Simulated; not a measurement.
# 1T-BiTeI monolayer in a perpendicular field

Wanted: the out-of-plane response of the 1T-BiTeI monolayer. A positive field points along +c.

Method: plane-wave DFT, LDA, built-in PAW, in the first sound run; inputs show where later runs differ.

## (1) Set-up

The cell holds 3 atoms: 1 I, 1 Bi and 1 Te. Cell: a = 4.377 Å, b = 4.377 Å, c = 21.226 Å, α = 90.0°, β = 90.0°, γ = 120.0°. Vacuum lies along c.

## (2) Relaxing the slab

The starting cell is a guess, so the in-plane lattice and the atoms are relaxed first, with the slab cut off from its images along the normal. The program lengthens the vector along the normal by itself, so c and the volume that it reports differ from the typed ones.

File input.yaml:

```yaml
crystal:
  lattice:
    - [4.37725, 0.0, 0.0]
    - [-2.188625, 3.7908096987, 0.0]
    - [0.0, 0.0, 21.2256481386]
  atoms:
    - { symbol: I, position: [0.6666666667, 0.3333333333, 0.4240153206] }
    - { symbol: Bi, position: [0.0, 0.0, 0.5034033592] }
    - { symbol: Te, position: [0.3333333333, 0.6666666667, 0.5759846794] }
  periodic: [true, true, false]
kpoints:
  mp_grid: { grid: [12, 12, 1] }
hamiltonian:
  xc: lda
scf:
  occupations: { method: fermi_dirac, width: 0.05 }
  convergence: { dr2_threshold: 1.0e-09 }
relax:
  f_tol: 0.004
  max_steps: 90
  cell: {}
output:
  write_potential: true
  write_density: true
  volumetric_format: npy
```

On the command line:

```
$ dft run input.yaml --threads 4 --pin off --max-ram 6144MiB --backend cpu --events-out ev --progress --plain --runs-dir out
```

Numbers of over 12 decimals in the logs are rounded to 6 here.

Output:

```text
Warning: crystal.periodic: the lattice vector that does not repeat stood 0.000° off the slab's normal, 21.226 Å along it as the deck builds it. The run solves the slab on a vector along the normal, 30.251 Å long, with every atom where it was (on the deck's vector they left 18.00 Å outside them, and the widest stretch free of ions among them is 1.69 Å). A fractional position that the run reports is one of the run's ce [...]
Warning: relax.cell: scf.convergence.dr2_threshold = 1e-9 eV is looser than the 1.71509162445e-10 eV advised for a relaxation that steers and ends on the stress (1e-10 eV for each atom of the cell: 3, times the square of relax.cell.stress_2d_tol = 0.05 N/m over 13.2 Å (the atoms' height at the walk's start and 5 Å past either face), 3.781e-2 GPa, over a crystal's default 0.05). What an SCF threshold leaves in a stress goes as its square root, and in the free energy as the threshold itself, and one threshold admits the most on a small cell: [figures from the program's tests cut] Set scf.convergence.dr2_threshold to 1.71509162445e-10 eV or tighter. [rest of the remark cut]
crystal.periodic: the lattice vector that does not repeat stood 0.000° off the slab's normal, 21.226 Å along it as the deck builds it. The run solves the slab on a vector along the normal, 30.251 Å long, with every atom where it was (on the deck's vector they left 18.00 Å outside them, and the widest stretch free of ions among them is 1.69 Å). A fractional position that the run reports is one of the run's cell, which [...]
Engine: dft, aarch64-unknown-linux-gnu
Pseudopotentials: kind: paw
Pseudopotential: I, paw, valence charge 17, recommended cutoff 420 eV (normal), I.paw
Pseudopotential: Bi, paw, valence charge 15, recommended cutoff 420 eV (normal), Bi.paw
Pseudopotential: Te, paw, valence charge 16, recommended cutoff 420 eV (normal), Te.paw
Functional definition: SPW92
  exchange = slater_x
  correlation = pw_c
Crystal: 3 atoms, lattice volume = 501.969 Å³
Basis set: ecut = 420 eV, 9875 PW (Γ)
Bands: 29, of which v1, the nominal top of the filled ones, is band 24 counted from 1 (23 counted from 0)
Symmetry: 6 space group operations
Space group: P3m1 (ITA 156), of the structure as read, at distance tolerance 7.9e-5 Å
k-points: 19 of 144 (time reversal used)
Non-local potential: I, projectors of the file, l = 0: 2, l = 1: 2, l = 2: 2, l = 3: 2
Non-local potential: Bi, projectors of the file, l = 0: 2, l = 1: 2, l = 2: 2, l = 3: 2
Non-local potential: Te, projectors of the file, l = 0: 2, l = 1: 2, l = 2: 2, l = 3: 2
PAW form: soft (Blöchl's): semilocal exchange-correlation on the pseudo side does not see the compensation charge
PAW frozen core: I, regenerated for the run's functional, and the local potential with it (the file was generated under x = pbe(κ = 0.804, μ = 0.219515), c = pbe(β = 0.066725))
PAW frozen core: Bi, regenerated for the run's functional, and the local potential with it (the file was generated under x = pbe(κ = 0.804, μ = 0.219515), c = pbe(β = 0.066725))
PAW frozen core: Te, regenerated for the run's functional, and the local potential with it (the file was generated under x = pbe(κ = 0.804, μ = 0.219515), c = pbe(β = 0.066725))
PAW one-centre angular grid: I, 590 points (default); XC on 64 Gauss nodes
PAW one-centre angular grid: Bi, 590 points (default); XC on 64 Gauss nodes
PAW one-centre angular grid: Te, 590 points (default); XC on 64 Gauss nodes
Initial density: superposition of atomic densities (neutral atoms: chi_scale 0, normalization atom), corrected by the library's trained network
Initial wavefunctions: pseudopotential atomic-orbital guess
Functional: x = slater, c = lda
SCF iter   1: F=—  HF=-26269.463427 eV  |F-HF|=—  |Δ(HF+E_count)|=         —  Δρ=2.40e-3  dr2=2.23e-1  ethr=1.77e-3  ⟨swp⟩=16.9  Hψ=4244  notcnv=0
preconditioner: auto → Resta (q_TF=auto, 1.845 Å⁻¹)  ε∞=1.6  [insulator: Δε(μ)=1.036 eV  Ē_g=9.219 eV  σ=0.050 eV  W_gap=1.00  n_scr=58 (ndim 8)  ℏωp=7.0 eV  f_vac=0.764  D(μ)=0.00/eV (n_scr^D=0)  ε∞_Penn≈1.6  vacuum switching on, ρ_ref=6.2e-3 e/Å³]
SCF iter   2: F=—  HF=-26269.548980 eV  |F-HF|=—  |Δ(HF+E_count)|=   8.56e-2  Δρ=4.04e-3  dr2=1.21e0  ethr=4.64e-4  ⟨swp⟩=5.8  Hψ=1379  notcnv=0  defer=15  recentre
SCF iter   3: F=—  HF=-26269.440620 eV  |F-HF|=—  |Δ(HF+E_count)|=   1.08e-1  Δρ=1.39e-3  dr2=2.93e-2  ethr=4.64e-4  ⟨swp⟩=4.9  Hψ=1151  notcnv=0  defer=15
SCF iter   4: F=—  HF=-26269.437762 eV  |F-HF|=—  |Δ(HF+E_count)|=   2.86e-3  Δρ=4.84e-4  dr2=9.64e-4  ethr=6.11e-5  ⟨swp⟩=2.7  Hψ=856  notcnv=0  defer=15
SCF iter   5: F=—  HF=-26269.437908 eV  |F-HF|=—  |Δ(HF+E_count)|=   1.46e-4  Δρ=1.56e-4  dr2=1.11e-4  ethr=2.01e-6  ⟨swp⟩=3.4  Hψ=1153  notcnv=0  defer=15
SCF iter   6: F=—  HF=-26269.437925 eV  |F-HF|=—  |Δ(HF+E_count)|=   1.73e-5  Δρ=3.88e-5  dr2=8.44e-6  ethr=2.32e-7  ⟨swp⟩=2.2  Hψ=934  notcnv=0  defer=15
SCF iter   7: F=—  HF=-26269.437925 eV  |F-HF|=—  |Δ(HF+E_count)|=   3.56e-7  Δρ=9.98e-6  dr2=6.45e-7  ethr=1.76e-8  ⟨swp⟩=3.5  Hψ=1089  notcnv=0  defer=15
SCF iter   8: F=—  HF=-26269.438056 eV  |F-HF|=—  |Δ(HF+E_count)|=   1.31e-4  Δρ=3.47e-6  dr2=7.47e-8  ethr=1.34e-9  ⟨swp⟩=2.6  Hψ=945  notcnv=0  defer=15
SCF iter   9: F=—  HF=-26269.438056 eV  |F-HF|=—  |Δ(HF+E_count)|=   3.25e-8  Δρ=8.38e-7  dr2=3.38e-9  ethr=1.56e-10  ⟨swp⟩=3.2  Hψ=1080  notcnv=0  defer=15
SCF iter  10: F=-26269.438056 eV  HF=-26269.438056 eV  |F-HF|=9.82e-11  |Δ(HF+E_count)|=   3.79e-9  Δρ=2.38e-7  dr2=4.82e-10  ethr=2.08e-12  ⟨swp⟩=12.4  Hψ=4348  notcnv=0
SCF 1 converged in 10 iterations: F = -26269.438056 eV  dr2 = 4.82e-10
  greatest PAW one-centre occupation: 1.000 electrons in one spin orbital (limit 2), on the I atom at site 0 (counted from 0), in its partial waves of l = 2
relax step   1: F+E_penalty+E_count = -26269.43805593 eV  Δ(F+E_penalty+E_count) = +0.000e0 eV  max|allowed force component| = 1.453e0 eV/Å  Δτ_max = 0.0000 Å  P = +2.223 N/m  Ω = 501.969 Å³  fix = [c, alpha, beta]  reactions: c +0.000 N/m  (10 SCF iters, accepted)
Crystal: 3 atoms, lattice volume = 504.848 Å³
Basis set: ecut = 420 eV, 9935 PW (Γ)
Initial density: handed on by an earlier stage of this run
Initial wavefunctions: those handed on with the density
iter 1 solved again at ethr=2.86e-4 eV; its pass at ethr=3.10e-3 eV (dr2=1.37e-1 eV) is discarded
SCF iter   1: F=—  HF=-26269.708862 eV  |F-HF|=—  |Δ(HF+E_count)|=         —  Δρ=2.49e-3  dr2=1.53e-1  ethr=2.86e-4  ⟨swp⟩=2.0  Hψ=3939  notcnv=0
[...]
SCF iter   6: F=—  HF=-26269.696238 eV  |F-HF|=—  |Δ(HF+E_count)|=   5.34e-6  Δρ=1.52e-5  dr2=1.74e-6  ethr=4.33e-8  ⟨swp⟩=2.5  Hψ=1049  notcnv=0  defer=10
SCF iter   7: F=—  HF=-26269.696366 eV  |F-HF|=—  |Δ(HF+E_count)|=   1.28e-4  Δρ=4.99e-6  dr2=3.13e-7  ethr=3.63e-9  ⟨swp⟩=2.9  Hψ=1174  notcnv=0  defer=10
SCF iter   8: F=—  HF=-26269.696366 eV  |F-HF|=—  |Δ(HF+E_count)|=   6.10e-8  Δρ=1.17e-6  dr2=1.51e-8  ethr=6.52e-10  ⟨swp⟩=3.0  Hψ=967  notcnv=0  defer=10
SCF iter   9: F=—  HF=-26269.696366 eV  |F-HF|=—  |Δ(HF+E_count)|=  7.28e-11  Δρ=3.16e-7  dr2=1.36e-9  ethr=3.15e-11  ⟨swp⟩=2.2  Hψ=1014  notcnv=0  defer=10
SCF iter  10: F=-26269.696366 eV  HF=-26269.696366 eV  |F-HF|=0.00e0  |Δ(HF+E_count)|=  1.71e-10  Δρ=8.52e-8  dr2=5.13e-11  ethr=2.08e-12  ⟨swp⟩=11.7  Hψ=3818  notcnv=0
SCF 3 converged in 10 iterations: F = -26269.696366 eV  dr2 = 5.13e-11
relax step   3: F+E_penalty+E_count = -26269.69636579 eV  Δ(F+E_penalty+E_count) = -7.791e-3 eV  max|allowed force component| = 1.818e-1 eV/Å  Δτ_max = 0.0615 Å  P = -0.874 N/m  Ω = 503.291 Å³  energy of the carried Pulay correction = -5.689e-5 eV  fix = [c, alpha, beta]  reactions: c -0.000 N/m  (10 SCF iters, accepted)
[...]
relax step   4: F+E_penalty+E_count = -26269.71267323 eV  Δ(F+E_penalty+E_count) = -1.631e-2 eV  max|allowed force component| = 4.537e-2 eV/Å  Δτ_max = 0.0274 Å  P = -0.535 N/m  Ω = 492.842 Å³  energy of the carried Pulay correction = +3.999e-4 eV  fix = [c, alpha, beta]  reactions: c -0.000 N/m  (9 SCF iters, accepted)
[...]
relax step   5: F+E_penalty+E_count = -26269.71912983 eV  Δ(F+E_penalty+E_count) = -6.457e-3 eV  max|allowed force component| = 5.110e-2 eV/Å  Δτ_max = 0.0227 Å  P = -0.034 N/m  Ω = 481.004 Å³  energy of the carried Pulay correction = +9.373e-4 eV  fix = [c, alpha, beta]  reactions: c -0.000 N/m  (9 SCF iters, accepted)
[...]
relax step   6: F+E_penalty+E_count = -26269.71927912 eV  Δ(F+E_penalty+E_count) = -1.493e-4 eV  max|allowed force component| = 4.569e-3 eV/Å  Δτ_max = 0.0030 Å  P = -0.002 N/m  Ω = 480.714 Å³  energy of the carried Pulay correction = +9.507e-4 eV  fix = [c, alpha, beta]  reactions: c -0.000 N/m  (8 SCF iters, accepted)
[...]
relax step   7: F+E_penalty+E_count = -26269.71928026 eV  Δ(F+E_penalty+E_count) = -1.144e-6 eV  max|allowed force component| = 7.850e-6 eV/Å  Δτ_max = 0.0003 Å  P = -0.000 N/m  Ω = 480.712 Å³  energy of the carried Pulay correction = +9.508e-4 eV  fix = [c, alpha, beta]  reactions: c -0.000 N/m  (5 SCF iters, accepted)
Initial wavefunctions: pseudopotential atomic-orbital guess (no wavefunctions were taken with the density)
iter 1 solved again at ethr=2.05e-6 eV; its pass at ethr=3.10e-3 eV (dr2=9.86e-4 eV) is discarded
SCF iter   1: F=—  HF=-26269.718456 eV  |F-HF|=—  |Δ(HF+E_count)|=         —  Δρ=2.31e-5  dr2=4.64e-7  ethr=2.05e-6  ⟨swp⟩=5.2  Hψ=5756  notcnv=0
eigensolver tolerance schedule: the retry pair's looser diagonalisation over-reported the residual by 2126.77 of it (diagonalisation noise at an unbounded share of the residual, at the tolerance the schedule requests for it); recorded, not acted on — ethr = c·dr2/N_el stays at c = 1.0e-1
SCF iter   2: F=—  HF=-26269.718377 eV  |F-HF|=—  |Δ(HF+E_count)|=   7.96e-5  Δρ=1.09e-5  dr2=1.02e-7  ethr=9.66e-10  ⟨swp⟩=5.3  Hψ=1867  notcnv=0
SCF iter   3: F=—  HF=-26269.718377 eV  |F-HF|=—  |Δ(HF+E_count)|=   2.41e-8  Δρ=2.55e-6  dr2=1.83e-7  ethr=2.13e-10  ⟨swp⟩=2.5  Hψ=1028  notcnv=0
SCF iter   4: F=—  HF=-26269.718377 eV  |F-HF|=—  |Δ(HF+E_count)|=   1.16e-8  Δρ=2.35e-6  dr2=3.46e-7  ethr=2.13e-10  ⟨swp⟩=3.8  Hψ=988  notcnv=0
SCF iter   5: F=—  HF=-26269.718377 eV  |F-HF|=—  |Δ(HF+E_count)|=   2.57e-8  Δρ=8.00e-7  dr2=2.03e-8  ethr=2.13e-10  ⟨swp⟩=1.5  Hψ=594  notcnv=0
SCF iter   6: F=-26269.718377 eV  HF=-26269.718377 eV  |F-HF|=4.80e-10  |Δ(HF+E_count)|=   1.36e-9  Δρ=2.32e-7  dr2=3.92e-10  ethr=2.08e-12  ⟨swp⟩=15.9  Hψ=4898  notcnv=0
SCF 8 converged in 6 iterations: F = -26269.718377 eV  dr2 = 3.92e-10
relax step   8: F+E_penalty+E_count = -26269.71837680 eV  Δ(F+E_penalty+E_count) = +9.035e-4 eV  max|allowed force component| = 1.134e-4 eV/Å  Δτ_max = 0.0000 Å  P = -0.002 N/m  Ω = 480.712 Å³  fix = [c, alpha, beta]  reactions: c -0.000 N/m  stress off target by 2.23e-3 N/m on what of the cell is left free  SCF on the basis re-selected at this cell (its energy is not comparable with the rows above)  (6 SCF iters)
basis re-selected at this cell: Δ(F+E_penalty+E_count) = +9.035e-4 eV, ΔP = -0.002 N/m vs the last step (what re-selecting the basis moved, of the pressure what is left beyond the Pulay correction that the steps carried, after the strain that the cell walked since its last selection, with what the two solves' SCF thresholds leave and, on support functions, any second-order correction that the steps lacked; it is no m [...]
WARN: The output density's exchange-correlation potential varies sharply where the density is thin. Do not read a vacuum level from v_tot or v_xc, or from such a field of the output density. On a cell that repeats whose density bears no net charge and no dipole along the vacuum's axis use v_es (v_loc + v_h of the components); under efield.dipole_correction with no amplitude use v_es + v_field, which holds any externa [...]
SCF converged after 6 iterations
Free energy (F): -26269.718377 eV
Harris-Foulkes:  -26269.718377 eV  (|F-HF|=4.80e-10)
Internal energy: -26269.718377 eV  (E = F + TS)
E sigma→0 (E₀):  -26269.718377 eV
Entropy (-TS):   -0.000000 eV (-0.000 meV/atom)
Fermi energy:    -5.056332 eV
--- Per-component energies (eV) ---
  E_band       = -1391.657126
  E_kinetic    = 674.216173
  E_local      = -79354.294697  (includes V_loc(G=0)·N_el)
  E_nonlocal   = 174.525556
  E_hartree    = 39291.344242
  E_xc         = -402.248534
  E_vxc        = -378.754862  (∫ρ·V_xc dr)
  E_paw        = -19521.782969  (= ΣΔE_a)
  E_vpaw       = -1090.037112  (= ΣTr[D̂ρ^β])
  E_aug_tail   = -0.000647  (compensation charges beyond the density's cutoff)
  E_ewald      = 32867.067508
  E_core_change = 1.454991  (= ΣΔE_core)
  E_smearing   = -0.000000  (= −TS)
  E_closure    = 0.000000  (closes the sum)
  Σ components = -26269.718377   (vs F -26269.718377, Δ=0.00e0)
--- Forces (eV/Å), atoms counted from 1 ---
  atom   1  I      0.00000000     0.00000000    -0.00017231
  atom   2  Bi     0.00000000     0.00000000    -0.00025610
  atom   3  Te     0.00000000     0.00000000    -0.00004411
  max |Σ_I F_I| component: 4.73e-4 eV/Å
--- 2D stress c σ (N/m, compression-positive) ---
       -0.002233       0.000000       0.000000
        0.000000      -0.002233       0.000000
        0.000000       0.000000      -0.000000
  P = ½ c Tr σ = -0.0022 N/m
--- Band table (eV; the first three rows and the last of 19) ---
  k-point 0: bands = [... 20 lower, -7.0069, -6.3879, -6.2886, -6.2886, -4.3624, -3.6053, -3.6053, -0.7622, ... 1 higher]
  k-point 1: bands = [... 20 lower, -7.1466, -6.7067, -6.2955, -6.0063, -4.0596, -3.5786, -3.4853, -0.6357, ... 1 higher]
  k-point 2: bands = [... 20 lower, -7.4560, -7.1113, -6.3513, -5.9180, -3.9231, -3.2080, -3.0144, -0.4859, ... 1 higher]
  k-point 18: bands = [... 20 lower, -9.1691, -7.2386, -7.0869, -6.5019, -3.0484, -2.5493, -2.1321, 0.8639, ... 1 higher]
  the weakly bound empty levels are not read free of the cell's end (no_gap_told)
--- Relaxed structure (7 steps of the walk, 7 accepted, 1 SCFs on fresh bases) ---
  F+E_penalty+E_count = -26269.71837680 eV   max|allowed force component| = 1.134e-4 eV/Å   (the final SCF, on the basis selected at the relaxed cell)
  cell:  # Å, volume = 480.7121 Å³
    - [4.283564, -6.934185498231889e-18, 0]
    - [-2.141782, 3.709675, 0]
    - [0, 0, 30.251296]
  atoms:
    - { symbol: I, position: [0.666667, 0.333333, 0.287927] }
    - { symbol: Bi, position: [0, 0, 0.355280] }
    - { symbol: Te, position: [0.333333, 0.666667, 0.411647] }
```

Wall time 63 s (4 threads of Arm Neoverse V2, shared host); peak memory 0.82 GiB.

Relaxation path:

```
step  energy less that of the first step (eV)  largest force component (eV/Å)  volume (Å³)
   1                                   0.0000                          1.4531       501.97
   2                                  -0.2505                          0.2458       504.85
   3                                  -0.2583                          0.1818       503.29
   4                                  -0.2746                          0.0454       492.84
   5                                  -0.2811                          0.0511       481.00
   6                                  -0.2812                          0.0046       480.71
   7                                  -0.2812                          0.0000       480.71
  8*                                  -0.2803                          0.0001       480.71
```

Relaxation steps marked * repeat the geometry before them on a plane-wave basis chosen anew for their cell, so energy and pressure can jump there.

The run keeps the 6 symmetry operations that it works with, so distortions that break them were not tested.

```
cell as run  before  after  change
      a (Å)   4.377  4.284  -2.1 %
      b (Å)   4.377  4.284  -2.1 %
```

The atoms that moved most (Å, along periodic axes as changes of fractional coordinates times the final cell, across vacuum about the mean position):

```
atom     dx     dy      dz  length
  I1  0.000  0.000  -0.290   0.290
 Te3  0.000  0.000   0.227   0.227
 Bi2  0.000  0.000   0.063   0.063
```

Final coordinates:

```xyz
3
Lattice="4.2836 0.0000 0.0000 -2.1418 3.7097 0.0000 0.0000 0.0000 30.2513" Properties=species:S:1:pos:R:3
I     2.1418    1.2366    8.7102
Bi    0.0000    0.0000   10.7477
Te    0.0000    2.4731   12.4528
```

The lattice constant a goes from 4.377 to 4.284 Å.

(Continued in part 2 of 3.)

[Logs are printed without paths, hosts, clocks, repeated set-up lines and the standing remarks that a program may print on its own settings, such as how far it seeks lower states.]

[Hosts, paths, dates, database ids (printed as entryN), source tags and the programs' standing remarks are cut or masked in the printed files.]

[Maps of the electrostatic potential energy from the program leave out the sawtooth potential of an applied field or a dipole correction, so their vacuum need not be flat; planar profiles and work functions include it.]
